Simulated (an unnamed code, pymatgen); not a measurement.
# Powder pattern of CaAl2Pb2

Space group I4/mmm (no. 139), a = 4.2076 Å, c = 15.4575 Å.

```csv
site,atom,x,y,z
4e,Pb,1/2,1/2,0.1159
2a,Ca,0,0,0
4d,Al,0,1/2,1/4
```

A made-up structure: cell and coordinates come from a PBE relaxation of a made-up starting structure.

Predict the lines for Mo Kα1 X-rays, λ = 0.7093 Å, 2° to 35° (lines of intensity 2 or more), with isotropic B of 0.28 Å² (Pb), 0.49 Å² (Ca) and 0.46 Å² (Al).

| 2θ (°) | d (Å) | I | hkl |
| --- | --- | --- | --- |
| 10.023 | 4.0599 | 100.0 | 101 |
| 10.531 | 3.8644 | 29.0 | 004 |
| 12.495 | 3.2590 | 68.3 | 103 |
| 13.692 | 2.9753 | 55.5 | 110 |
| 14.677 | 2.7766 | 12.2 | 112 |
| 15.825 | 2.5763 | 2.7 | 006 |
| 16.368 | 2.4913 | 72.3 | 105 |
| 17.304 | 2.3575 | 65.7 | 114 |
| 19.410 | 2.1038 | 36.2 | 200 |
| 20.900 | 1.9553 | 3.1 | 107 |
| 21.153 | 1.9322 | 11.9 | 008 |
| 21.890 | 1.8679 | 29.3 | 211 |
| 22.132 | 1.8477 | 19.0 | 204 |
| 23.150 | 1.7675 | 26.6 | 213 |
| 25.141 | 1.6295 | 3.2 | 206 |
| 25.284 | 1.6205 | 17.1 | 118 |
| 25.493 | 1.6074 | 42.0 | 215 |
| 25.774 | 1.5901 | 16.4 | 109 |
| 27.584 | 1.4876 | 13.0 | 220 |
| 28.673 | 1.4322 | 2.6 | 217 |
| 28.862 | 1.4231 | 18.9 | 208 |
| 29.417 | 1.3968 | 6.3 | 301 |
| 29.601 | 1.3883 | 8.2 | 224 |
| 29.968 | 1.3717 | 7.7 | 1 1 10 |
| 30.385 | 1.3533 | 5.8 | 303 |
| 30.917 | 1.3306 | 11.6 | 310 |
| 31.383 | 1.3113 | 2.5 | 312 |
| 32.242 | 1.2772 | 10.1 | 305 |
| 32.469 | 1.2685 | 16.4 | 219 |
| 32.747 | 1.2581 | 21.1 | 314 |
| 33.083 | 1.2457 | 2.6 | 2 0 10 |
| 34.917 | 1.1821 | 5.5 | 1 1 12 |

The strongest lines are 101 at 10.02°, 105 at 16.37° and 103 at 12.49°. Calculated with pymatgen: kinematic powder X-ray diffraction, neutral independent atoms without anomalous dispersion, Lorentz-polarisation factor of an unpolarised beam without monochromator.

Intensity goes as |F|² × multiplicity × Lorentz-polarisation factor, with F = Σ f exp(−B s²) × Σ exp 2πi(hx + ky + lz) over the elements, s = sin θ/λ (f in electrons):

| hkl | s (Å⁻¹) | Pb: f·T × phase sum | Ca: f·T × phase sum | Al: f·T × phase sum | abs F | m | LP | I |
| --- | --- | --- | --- | --- | --- | --- | --- | --- |
| 101 | 0.123 | 75.49 × (-2.99) | 16.44 × (2.00) | 10.59 × (0.00) | 192.5 | 8 | 259.1 | 100.0 |
| 110 | 0.168 | 71.61 × (4.00) | 15.00 × (2.00) | 9.59 × (-4.00) | 278.1 | 4 | 137.8 | 55.5 |
| 204 | 0.271 | 62.59 × (-3.90) | 11.96 × (2.00) | 7.91 × (4.00) | 188.3 | 8 | 51.4 | 19.0 |

For 101, |F| is 51 % of what all atoms in phase would give; for 204 it is 62 %.

Run times and hardware (CaAl2Pb2), all on 4 threads of Arm Neoverse V2, shared host:

| program | run | level | atoms | k-mesh | cutoff | wall time |
| --- | --- | --- | --- | --- | --- | --- |
| pymatgen | X-ray powder pattern | – | – | – | – | 1.3 s |
| unnamed code | cell relaxation | PBE | 5 | 8×8×8 | 420 eV | 32 s |

[Logs are printed without paths, hosts, clocks, repeated set-up lines and the standing remarks that a program may print on its own settings, such as how far it seeks lower states.]

[A formula made up here can match a known compound.]
